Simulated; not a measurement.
**Slab bands of bismuthene, 5 layers**

Wanted: the bands of bismuthene, 5 layers, and its levels against the vacuum.

Method: plane-wave DFT, PBE-D3(BJ), built-in PAW, in the first sound run; inputs show where later runs differ.

**1. The structure**

The cell holds 10 atoms: 10 Bi. Cell: a = 4.340 Å, b = 4.340 Å, c = 72.400 Å, α = 90.0°, β = 90.0°, γ = 120.0°. Vacuum lies along c.

As a file:

```cif
data_structure
_symmetry_space_group_name_H-M 'P 1'
_symmetry_Int_Tables_number 1
_cell_length_a 4.3400
_cell_length_b 4.3400
_cell_length_c 72.4000
_cell_angle_alpha 90.000
_cell_angle_beta 90.000
_cell_angle_gamma 120.000
_cell_volume 1181.00
loop_
_atom_site_label
_atom_site_type_symbol
_atom_site_fract_x
_atom_site_fract_y
_atom_site_fract_z
_atom_site_occupancy
Bi1 Bi 0.66667 0.33333 0.35704 1
Bi2 Bi 0.33333 0.66667 0.38108 1
Bi3 Bi 0.00000 0.00000 0.42251 1
Bi4 Bi 0.66667 0.33333 0.44655 1
Bi5 Bi 0.33333 0.66667 0.48798 1
Bi6 Bi 0.00000 0.00000 0.51202 1
Bi7 Bi 0.66667 0.33333 0.55345 1
Bi8 Bi 0.33333 0.66667 0.57749 1
Bi9 Bi 0.00000 0.00000 0.61892 1
Bi10 Bi 0.66667 0.33333 0.64296 1
```

**2. Relaxing the slab**

The starting cell is a guess, so the in-plane lattice and the atoms are relaxed first, with the slab cut off from its images along the normal.

Input file input.yaml:

```yaml
crystal:
  lattice:
    - [4.34, 0.0, 0.0]
    - [-2.17, 3.7585502524, 0.0]
    - [0.0, 0.0, 72.4000000027]
  atoms:
    - { symbol: Bi, position: [0.6666666667, 0.3333333333, 0.3570441989] }
    - { symbol: Bi, position: [0.3333333333, 0.6666666667, 0.381077348] }
    - { symbol: Bi, position: [0.0, 0.0, 0.4225138122] }
    - { symbol: Bi, position: [0.6666666667, 0.3333333333, 0.4465469613] }
    - { symbol: Bi, position: [0.3333333333, 0.6666666667, 0.4879834254] }
    - { symbol: Bi, position: [0.0, 0.0, 0.5120165746] }
    - { symbol: Bi, position: [0.6666666667, 0.3333333333, 0.5534530387] }
    - { symbol: Bi, position: [0.3333333333, 0.6666666667, 0.5774861878] }
    - { symbol: Bi, position: [0.0, 0.0, 0.618922652] }
    - { symbol: Bi, position: [0.6666666667, 0.3333333333, 0.6429558011] }
  periodic: [true, true, false]
kpoints:
  mp_grid: { grid: [12, 12, 1] }
hamiltonian:
  xc: pbe
  dispersion: d3bj
scf:
  occupations: { method: fermi_dirac, width: 0.1 }
  convergence: { dr2_threshold: 1.0e-09 }
relax:
  f_tol: 0.01
  max_steps: 60
  cell: {}
output:
  write_potential: true
  write_density: true
  volumetric_format: npy
```

Launch:

```
> dft run input.yaml --threads 4 --pin off --max-ram 12288MiB --backend cpu --events-out ev --progress --plain --runs-dir out
```

Numbers of over 12 decimals in the logs are rounded to 6 here.

The log of the run:

```text
Warning: relax.cell: scf.convergence.dr2_threshold = 1e-9 eV is looser than the 1.06101921505e-10 eV advised for a relaxation that steers and ends on the stress (1e-10 eV for each atom of the cell: 10, times the square of relax.cell.stress_2d_tol = 0.05 N/m over 30.7 Å (the atoms' height at the walk's start and 5 Å past either face), 1.629e-2 GPa, over a crystal's default 0.05). What an SCF threshold leaves in a stress goes as its square root, and in the free energy as the threshold itself, and one threshold admits the most on a small cell: [figures from the program's tests cut] Set scf.convergence.dr2_threshold to 1.06101921505e-10 eV or tighter. [rest of the remark cut]
Engine: dft, aarch64-unknown-linux-gnu
Pseudopotentials: kind: paw
Pseudopotential: Bi, paw, valence charge 15, recommended cutoff 420 eV (normal), Bi.paw
Functional definition: PBE
  parameter kappa = 0.804
  parameter beta = 0.066725
  exchange = pbe_x(kappa = kappa, mu = beta*pi^2/3)
  correlation = pbe_c(beta = beta)
Crystal: 10 atoms, lattice volume = 1180.997 Å³
Basis set: ecut = 420 eV, 23203 PW (Γ), exchange–correlation on 60×60×972 points (8 copies of the dense FFT grid, shifted against one another)
Bands: 90, of which v1, the nominal top of the filled ones, is band 75 counted from 1 (74 counted from 0)
Symmetry: 12 space group operations
Space group: P-3m1 (ITA 164), of the structure as read, at distance tolerance 1.1e-4 Å
k-points: 19 of 144
Non-local potential: Bi, projectors of the file, l = 0: 2, l = 1: 2, l = 2: 2, l = 3: 2
PAW form: soft (Blöchl's): semilocal exchange-correlation on the pseudo side does not see the compensation charge
PAW one-centre angular grid: Bi, 590 points (default); XC on 64 Gauss nodes
Initial density: superposition of atomic densities (neutral atoms: chi_scale 0, normalization atom), corrected by the library's trained network
Initial wavefunctions: pseudopotential atomic-orbital guess
Functional: x = pbe(κ = 0.804, μ = 0.219515), c = pbe(β = 0.066725)
SCF iter   1: F=—  HF=-123968.603729 eV  |F-HF|=—  |Δ(HF+E_count)|=         —  Δρ=8.64e-4  dr2=1.28e-1  ethr=1.77e-3  ⟨swp⟩=15.6  Hψ=10727  notcnv=0
preconditioner: auto → LDOS  [metal: Δε(μ)=0.116 eV  Ē_g=7.754 eV  σ=0.100 eV  W_gap=0.28  n_scr=182 (ndim 8)  ℏωp=7.6 eV  f_vac=0.660  D(μ)=1.71/eV (n_scr^D=10)  β→1.0]
SCF iter   2: F=—  HF=-123968.619606 eV  |F-HF|=—  |Δ(HF+E_count)|=   1.59e-2  Δρ=1.06e-3  dr2=2.28e-1  ethr=8.56e-5  ⟨swp⟩=3.1  Hψ=3740  notcnv=0  defer=8
SCF iter   3: F=—  HF=-123968.608359 eV  |F-HF|=—  |Δ(HF+E_count)|=   1.12e-2  Δρ=5.85e-4  dr2=5.21e-2  ethr=8.56e-5  ⟨swp⟩=2.2  Hψ=2226  notcnv=0  defer=8
SCF iter   4: F=—  HF=-123968.603594 eV  |F-HF|=—  |Δ(HF+E_count)|=   4.76e-3  Δρ=1.37e-4  dr2=2.36e-3  ethr=3.47e-5  ⟨swp⟩=2.3  Hψ=2092  notcnv=0  defer=8
SCF iter   5: F=—  HF=-123968.603194 eV  |F-HF|=—  |Δ(HF+E_count)|=   4.00e-4  Δρ=3.65e-5  dr2=4.28e-5  ethr=1.57e-6  ⟨swp⟩=2.9  Hψ=2574  notcnv=0  defer=8
SCF iter   6: F=—  HF=-123968.603237 eV  |F-HF|=—  |Δ(HF+E_count)|=   4.23e-5  Δρ=1.57e-5  dr2=4.86e-6  ethr=2.86e-8  ⟨swp⟩=3.1  Hψ=4181  notcnv=0  defer=8
SCF iter   7: F=—  HF=-123968.604035 eV  |F-HF|=—  |Δ(HF+E_count)|=   7.98e-4  Δρ=4.79e-6  dr2=6.08e-7  ethr=3.24e-9  ⟨swp⟩=2.2  Hψ=3109  notcnv=0  defer=5
SCF iter   8: F=—  HF=-123968.604035 eV  |F-HF|=—  |Δ(HF+E_count)|=   1.74e-7  Δρ=9.70e-7  dr2=1.70e-8  ethr=4.05e-10  ⟨swp⟩=2.4  Hψ=3398  notcnv=0  defer=5
SCF iter   9: F=-123968.604035 eV  HF=-123968.604035 eV  |F-HF|=4.41e-9  |Δ(HF+E_count)|=   1.26e-8  Δρ=2.39e-7  dr2=6.87e-10  ethr=1.00e-12  ⟨swp⟩=10.1  Hψ=16397  notcnv=0
SCF 1 converged in 9 iterations: F = -123968.604035 eV  dr2 = 6.87e-10
  greatest PAW one-centre occupation: 0.987 electrons in one spin orbital (limit 2), on the Bi atom at site 7 (counted from 0), in its partial waves of l = 2
relax step   1: F+E_penalty+E_count = -123968.60403539 eV  Δ(F+E_penalty+E_count) = +0.000e0 eV  max|allowed force component| = 1.990e-1 eV/Å  Δτ_max = 0.0000 Å  P = -0.516 N/m  Ω = 1180.997 Å³  fix = [c, alpha, beta]  reactions: c +0.000 N/m  (9 SCF iters, accepted)
Crystal: 10 atoms, lattice volume = 1180.185 Å³
Basis set: ecut = 420 eV, 23179 PW (Γ), exchange–correlation on 60×60×972 points (8 copies of the dense FFT grid, shifted against one another)
Initial density: handed on by an earlier stage of this run
Initial wavefunctions: those handed on with the density
iter 1 solved again at ethr=5.71e-5 eV; its pass at ethr=3.10e-3 eV (dr2=8.56e-2 eV) is discarded
SCF iter   1: F=—  HF=-123968.689696 eV  |F-HF|=—  |Δ(HF+E_count)|=         —  Δρ=2.72e-3  dr2=8.39e-2  ethr=5.71e-5  ⟨swp⟩=3.0  Hψ=9425  notcnv=0
preconditioner: auto → LDOS  [metal: Δε(μ)=0.137 eV  Ē_g=7.824 eV  σ=0.100 eV  W_gap=0.33  n_scr=182 (ndim 8)  ℏωp=7.6 eV  f_vac=0.667  D(μ)=1.72/eV (n_scr^D=10)  β→1.0]
SCF iter   2: F=—  HF=-123968.701071 eV  |F-HF|=—  |Δ(HF+E_count)|=   1.14e-2  Δρ=1.02e-3  dr2=1.42e-1  ethr=5.59e-5  ⟨swp⟩=2.6  Hψ=2465  notcnv=0
SCF iter   3: F=—  HF=-123968.692221 eV  |F-HF|=—  |Δ(HF+E_count)|=   8.85e-3  Δρ=6.86e-4  dr2=5.69e-2  ethr=5.59e-5  ⟨swp⟩=2.9  Hψ=2379  notcnv=0
SCF iter   4: F=—  HF=-123968.687275 eV  |F-HF|=—  |Δ(HF+E_count)|=   4.95e-3  Δρ=2.23e-4  dr2=5.40e-3  ethr=3.79e-5  ⟨swp⟩=2.0  Hψ=2226  notcnv=0
SCF iter   5: F=—  HF=-123968.686698 eV  |F-HF|=—  |Δ(HF+E_count)|=   5.78e-4  Δρ=5.55e-5  dr2=3.52e-4  ethr=3.60e-6  ⟨swp⟩=2.1  Hψ=2489  notcnv=0
SCF iter   6: F=—  HF=-123968.686656 eV  |F-HF|=—  |Δ(HF+E_count)|=   4.20e-5  Δρ=1.21e-5  dr2=9.56e-6  ethr=2.35e-7  ⟨swp⟩=2.4  Hψ=2957  notcnv=0
SCF iter   7: F=—  HF=-123968.687499 eV  |F-HF|=—  |Δ(HF+E_count)|=   8.44e-4  Δρ=5.15e-6  dr2=5.12e-7  ethr=6.37e-9  ⟨swp⟩=3.0  Hψ=3384  notcnv=0
SCF iter   8: F=—  HF=-123968.687499 eV  |F-HF|=—  |Δ(HF+E_count)|=   7.18e-8  Δρ=1.33e-6  dr2=4.49e-8  ethr=3.41e-10  ⟨swp⟩=2.9  Hψ=3415  notcnv=0
SCF iter   9: F=—  HF=-123968.687499 eV  |F-HF|=—  |Δ(HF+E_count)|=   4.28e-8  Δρ=2.18e-7  dr2=1.25e-9  ethr=2.99e-11  ⟨swp⟩=3.5  Hψ=3465  notcnv=0
SCF iter  10: F=-123968.687499 eV  HF=-123968.687499 eV  |F-HF|=1.57e-9  |Δ(HF+E_count)|=   4.09e-9  Δρ=5.99e-8  dr2=1.17e-10  ethr=1.00e-12  ⟨swp⟩=10.9  Hψ=13041  notcnv=0
SCF 2 converged in 10 iterations: F = -123968.687499 eV  dr2 = 1.17e-10
relax step   2: F+E_penalty+E_count = -123968.68749934 eV  Δ(F+E_penalty+E_count) = -8.346e-2 eV  max|allowed force component| = 2.185e-1 eV/Å  Δτ_max = 0.1956 Å  P = +0.576 N/m  Ω = 1180.185 Å³  energy of the carried Pulay correction = +4.421e-5 eV  fix = [c, alpha, beta]  reactions: c +0.000 N/m  (10 SCF iters, accepted)
[...]
relax step   8: F+E_penalty+E_count = -123969.07642982 eV  Δ(F+E_penalty+E_count) = -3.473e-2 eV  max|allowed force component| = 5.110e-2 eV/Å  Δτ_max = 0.2000 Å  P = +0.219 N/m  Ω = 1236.543 Å³  energy of the carried Pulay correction = -2.956e-3 eV  fix = [c, alpha, beta]  reactions: c +0.000 N/m  (10 SCF iters, accepted)
relax step   9: F+E_penalty+E_count = -123969.08527011 eV  Δ(F+E_penalty+E_count) = -8.840e-3 eV  max|allowed force component| = 2.285e-2 eV/Å  Δτ_max = 0.1213 Å  P = -0.098 N/m  Ω = 1249.217 Å³  energy of the carried Pulay correction = -3.612e-3 eV  fix = [c, alpha, beta]  reactions: c -0.000 N/m  (9 SCF iters, accepted)
relax step  10: F+E_penalty+E_count = -123969.08592051 eV  Δ(F+E_penalty+E_count) = -6.504e-4 eV  max|allowed force component| = 2.296e-2 eV/Å  Δτ_max = 0.0577 Å  P = +0.120 N/m  Ω = 1251.540 Å³  energy of the carried Pulay correction = -3.731e-3 eV  fix = [c, alpha, beta]  reactions: c +0.000 N/m  (9 SCF iters, accepted)
relax step  11: F+E_penalty+E_count = -123969.08531725 eV  Δ(F+E_penalty+E_count) = +6.033e-4 eV  max|allowed force component| = 5.658e-2 eV/Å  Δτ_max = 0.0096 Å  P = -0.075 N/m  Ω = 1252.465 Å³  energy of the carried Pulay correction = -3.779e-3 eV  fix = [c, alpha, beta]  (8 SCF iters, rejected (line search))
relax step  12: F+E_penalty+E_count = -123969.08608373 eV  Δ(F+E_penalty+E_count) = -1.632e-4 eV  max|allowed force component| = 5.728e-3 eV/Å  Δτ_max = 0.0046 Å  P = +0.006 N/m  Ω = 1252.238 Å³  energy of the carried Pulay correction = -3.767e-3 eV  fix = [c, alpha, beta]  reactions: c +0.000 N/m  (7 SCF iters, accepted)
Initial wavefunctions: pseudopotential atomic-orbital guess (no wavefunctions were taken with the density)
iter 1 solved again at ethr=1.20e-6 eV; its pass at ethr=3.10e-3 eV (dr2=1.80e-3 eV) is discarded
SCF iter   1: F=—  HF=-123969.073210 eV  |F-HF|=—  |Δ(HF+E_count)|=         —  Δρ=2.06e-4  dr2=1.79e-5  ethr=1.20e-6  ⟨swp⟩=5.6  Hψ=17023  notcnv=0
preconditioner: auto → LDOS  [metal: Δε(μ)=0.103 eV  Ē_g=19.494 eV  σ=0.100 eV  W_gap=0.24  n_scr=182 (ndim 8)  ℏωp=12.9 eV  f_vac=0.701  D(μ)=1.66/eV (n_scr^D=10)  β→1.0]
SCF iter   2: F=—  HF=-123969.088795 eV  |F-HF|=—  |Δ(HF+E_count)|=   1.56e-2  Δρ=1.06e-5  dr2=7.30e-6  ethr=1.19e-8  ⟨swp⟩=4.1  Hψ=4374  notcnv=0
SCF iter   3: F=—  HF=-123969.089549 eV  |F-HF|=—  |Δ(HF+E_count)|=   7.54e-4  Δρ=7.00e-6  dr2=3.38e-6  ethr=4.87e-9  ⟨swp⟩=3.4  Hψ=3533  notcnv=0
SCF iter   4: F=—  HF=-123969.089579 eV  |F-HF|=—  |Δ(HF+E_count)|=   2.96e-5  Δρ=2.78e-6  dr2=1.07e-6  ethr=2.25e-9  ⟨swp⟩=2.2  Hψ=2236  notcnv=0
SCF iter   5: F=—  HF=-123969.089578 eV  |F-HF|=—  |Δ(HF+E_count)|=   5.74e-8  Δρ=1.57e-6  dr2=1.68e-7  ethr=7.13e-10  ⟨swp⟩=2.9  Hψ=2830  notcnv=0
SCF iter   6: F=—  HF=-123969.089579 eV  |F-HF|=—  |Δ(HF+E_count)|=   2.03e-7  Δρ=7.39e-7  dr2=9.44e-9  ethr=1.12e-10  ⟨swp⟩=2.0  Hψ=2438  notcnv=0
SCF iter   7: F=-123969.089579 eV  HF=-123969.089579 eV  |F-HF|=1.15e-8  |Δ(HF+E_count)|=   6.66e-8  Δρ=1.64e-7  dr2=3.73e-10  ethr=1.00e-12  ⟨swp⟩=19.7  Hψ=17155  notcnv=0
SCF 13 converged in 7 iterations: F = -123969.089579 eV  dr2 = 3.73e-10
relax step  13: F+E_penalty+E_count = -123969.08957875 eV  Δ(F+E_penalty+E_count) = -3.495e-3 eV  max|allowed force component| = 5.742e-3 eV/Å  Δτ_max = 0.0000 Å  P = -0.006 N/m  Ω = 1252.238 Å³  fix = [c, alpha, beta]  reactions: c -0.000 N/m  stress off target by 6.49e-3 N/m on what of the cell is left free  SCF on the basis re-selected at this cell (its energy is not comparable with the rows above)  (7 SCF iters)
basis re-selected at this cell: Δ(F+E_penalty+E_count) = -3.495e-3 eV, ΔP = -0.012 N/m vs the last step (what re-selecting the basis moved, of the pressure what is left beyond the Pulay correction that the steps carried, after the strain that the cell walked since its last selection, with what the two solves' SCF thresholds leave and, on support functions, any second-order correction that the steps lacked; it is no m [...]
WARN: The output density's exchange-correlation potential varies sharply where the density is thin. Do not read a vacuum level from v_tot or v_xc, or from such a field of the output density. On a cell that repeats whose density bears no net charge and no dipole along the vacuum's axis use v_es (v_loc + v_h of the components); under efield.dipole_correction with no amplitude use v_es + v_field, which holds any externa [...]
SCF converged after 7 iterations
Free energy (F): -123969.089579 eV
Harris-Foulkes:  -123969.089579 eV  (|F-HF|=1.15e-8)
Internal energy: -123969.030847 eV  (E = F + TS)
E sigma→0 (E₀):  -123969.060213 eV
Entropy (-TS):   -0.058732 eV (-5.873 meV/atom)
Fermi energy:    -3.960656 eV
--- Per-component energies (eV) ---
  E_band       = -3152.139658
  E_kinetic    = 3025.150216
  E_local      = -1365658.909837  (includes V_loc(G=0)·N_el)
  E_nonlocal   = 5594.032575
  E_hartree    = 679094.246441
  E_xc         = -1510.818207
  E_vxc        = -1439.974822  (∫ρ·V_xc dr)
  E_paw        = -106632.320106  (= ΣΔE_a)
  E_vpaw       = -2860.915913  (= ΣTr[D̂ρ^β])
  E_aug_tail   = -0.004361  (compensation charges beyond the density's cutoff)
  E_ewald      = 662123.614502
  E_disp       = -4.022070  (pairwise vdW)
  E_smearing   = -0.058732  (= −TS)
  E_closure    = -0.000000  (closes the sum)
  Σ components = -123969.089579   (vs F -123969.089579, Δ=0.00e0)
--- Forces (eV/Å), atoms counted from 1 ---
  atom   1  Bi     0.00000000     0.00000000    -0.00351426
  atom   2  Bi    -0.00000000    -0.00000000     0.00212530
  atom   3  Bi     0.00000000     0.00000000     0.00189248
  atom   4  Bi    -0.00000000    -0.00000000    -0.00574241
  atom   5  Bi     0.00000000     0.00000000     0.00325614
  atom   6  Bi    -0.00000000    -0.00000000    -0.00325614
  atom   7  Bi     0.00000000     0.00000000     0.00574241
  atom   8  Bi    -0.00000000    -0.00000000    -0.00189248
  atom   9  Bi     0.00000000     0.00000000    -0.00212530
  atom  10  Bi    -0.00000000    -0.00000000     0.00351426
  max |Σ_I F_I| component: 3.70e-17 eV/Å
--- 2D stress c σ (N/m, compression-positive) ---
       -0.006493       0.000000      -0.000000
        0.000000      -0.006493      -0.000000
       -0.000000      -0.000000      -0.000000
  P = ½ c Tr σ = -0.0065 N/m
--- Band table (eV; the first three rows and the last of 19) ---
  k-point 0: bands = [... 71 lower, -4.6116, -4.4919, -4.4919, -4.3355, -4.3247, -3.1012, -3.1012, -3.0611, ... 11 higher]
  k-point 1: bands = [... 71 lower, -4.5021, -4.3671, -4.2415, -3.9152, -3.8164, -3.2957, -3.2864, -2.9825, ... 11 higher]
  k-point 2: bands = [... 71 lower, -4.7316, -4.6334, -4.5752, -4.1077, -3.6734, -3.0188, -2.8933, -2.7829, ... 11 higher]
  k-point 18: bands = [... 71 lower, -5.9321, -5.3449, -5.3449, -5.1944, -3.1819, -3.1819, -2.9610, -2.2858, ... 11 higher]
  the weakly bound empty levels are not read free of the cell's end (no_gap_told)
--- Relaxed structure (12 steps of the walk, 11 accepted, 1 SCFs on fresh bases) ---
  F+E_penalty+E_count = -123969.08957875 eV   max|allowed force component| = 5.742e-3 eV/Å   (the final SCF, on the basis selected at the relaxed cell)
  cell:  # Å, volume = 1252.2382 Å³
    - [4.468985, 0.0, 0]
    - [-2.234492, 3.870254, 0]
    - [0, 0, 72.4000000027]
  atoms:
    - { symbol: Bi, position: [0.666667, 0.333333, 0.377698] }
    - { symbol: Bi, position: [0.333333, 0.666667, 0.400656] }
    - { symbol: Bi, position: [5.921189466277706e-18, 1.1102230246493907e-17, 0.433596] }
    - { symbol: Bi, position: [0.666667, 0.333333, 0.456449] }
    - { symbol: Bi, position: [0.333333, 0.666667, 0.488529] }
    - { symbol: Bi, position: [5.921189466277705e-18, 1.1102230246493907e-17, 0.511471] }
    - { symbol: Bi, position: [0.666667, 0.333333, 0.543551] }
    - { symbol: Bi, position: [0.333333, 0.666667, 0.566404] }
    - { symbol: Bi, position: [5.921189466277706e-18, 1.1102230246493907e-17, 0.599344] }
    - { symbol: Bi, position: [0.666667, 0.333333, 0.622302] }
```

Run time: 7.4 min. Hardware: 4 threads of Arm Neoverse V2, shared host; peak memory 3.4 GiB; 29 min of CPU time.

Relaxation path:

```csv
step,energy less that of the first step (eV),largest force component (eV/Å),volume (Å³)
1,0.0000,0.1990,1181.00
2,-0.0835,0.2185,1180.19
3,-0.1671,0.1190,1183.69
4,-0.2339,0.2902,1194.34
5,-0.3127,0.1439,1203.44
6,-0.3828,0.0936,1214.87
7,-0.4377,0.0637,1225.24
8,-0.4724,0.0511,1236.54
9,-0.4812,0.0228,1249.22
10,-0.4819,0.0230,1251.54
11,-0.4813,0.0566,1252.46
12,-0.4820,0.0057,1252.24
13*,-0.4855,0.0057,1252.24
```

Relaxation steps marked * repeat the geometry before them on a plane-wave basis chosen anew for their cell, so energy and pressure can jump there. Relaxation step 11 was tried and not accepted.

Forces are held to the 12 operations that the run works with; a distortion that breaks them can't arise in this run.

```csv
cell as run,before,after,change
a (Å),4.340,4.469,+3.0 %
b (Å),4.340,4.469,+3.0 %
```

The atoms that moved most (Å, along periodic axes as changes of fractional coordinates times the final cell, across vacuum about the mean position):

```csv
atom,dx,dy,dz,length
Bi10,0.000,0.000,-1.495,1.495
Bi1,0.000,0.000,1.495,1.495
Bi9,0.000,0.000,-1.417,1.417
Bi2,0.000,0.000,1.417,1.417
Bi3,0.000,0.000,0.802,0.802
Bi8,0.000,0.000,-0.802,0.802
Bi7,0.000,0.000,-0.717,0.717
Bi4,0.000,0.000,0.717,0.717
```

This step gave:

| Quantity | Value |
| --- | --- |
| energy at zero smearing | -123969.0602 eV |

The lattice constant a goes from 4.340 to 4.469 Å.

[end of part 1 of 3]

[Logs are printed without paths, hosts, clocks, repeated set-up lines and the standing remarks that a program may print on its own settings, such as how far it seeks lower states.]

[Hosts, paths, dates, database ids (printed as entryN), source tags and the programs' standing remarks are cut or masked in the printed files.]

[Maps of the electrostatic potential energy from the program leave out the sawtooth potential of an applied field or a dipole correction, so their vacuum need not be flat; planar profiles and work functions include it.]
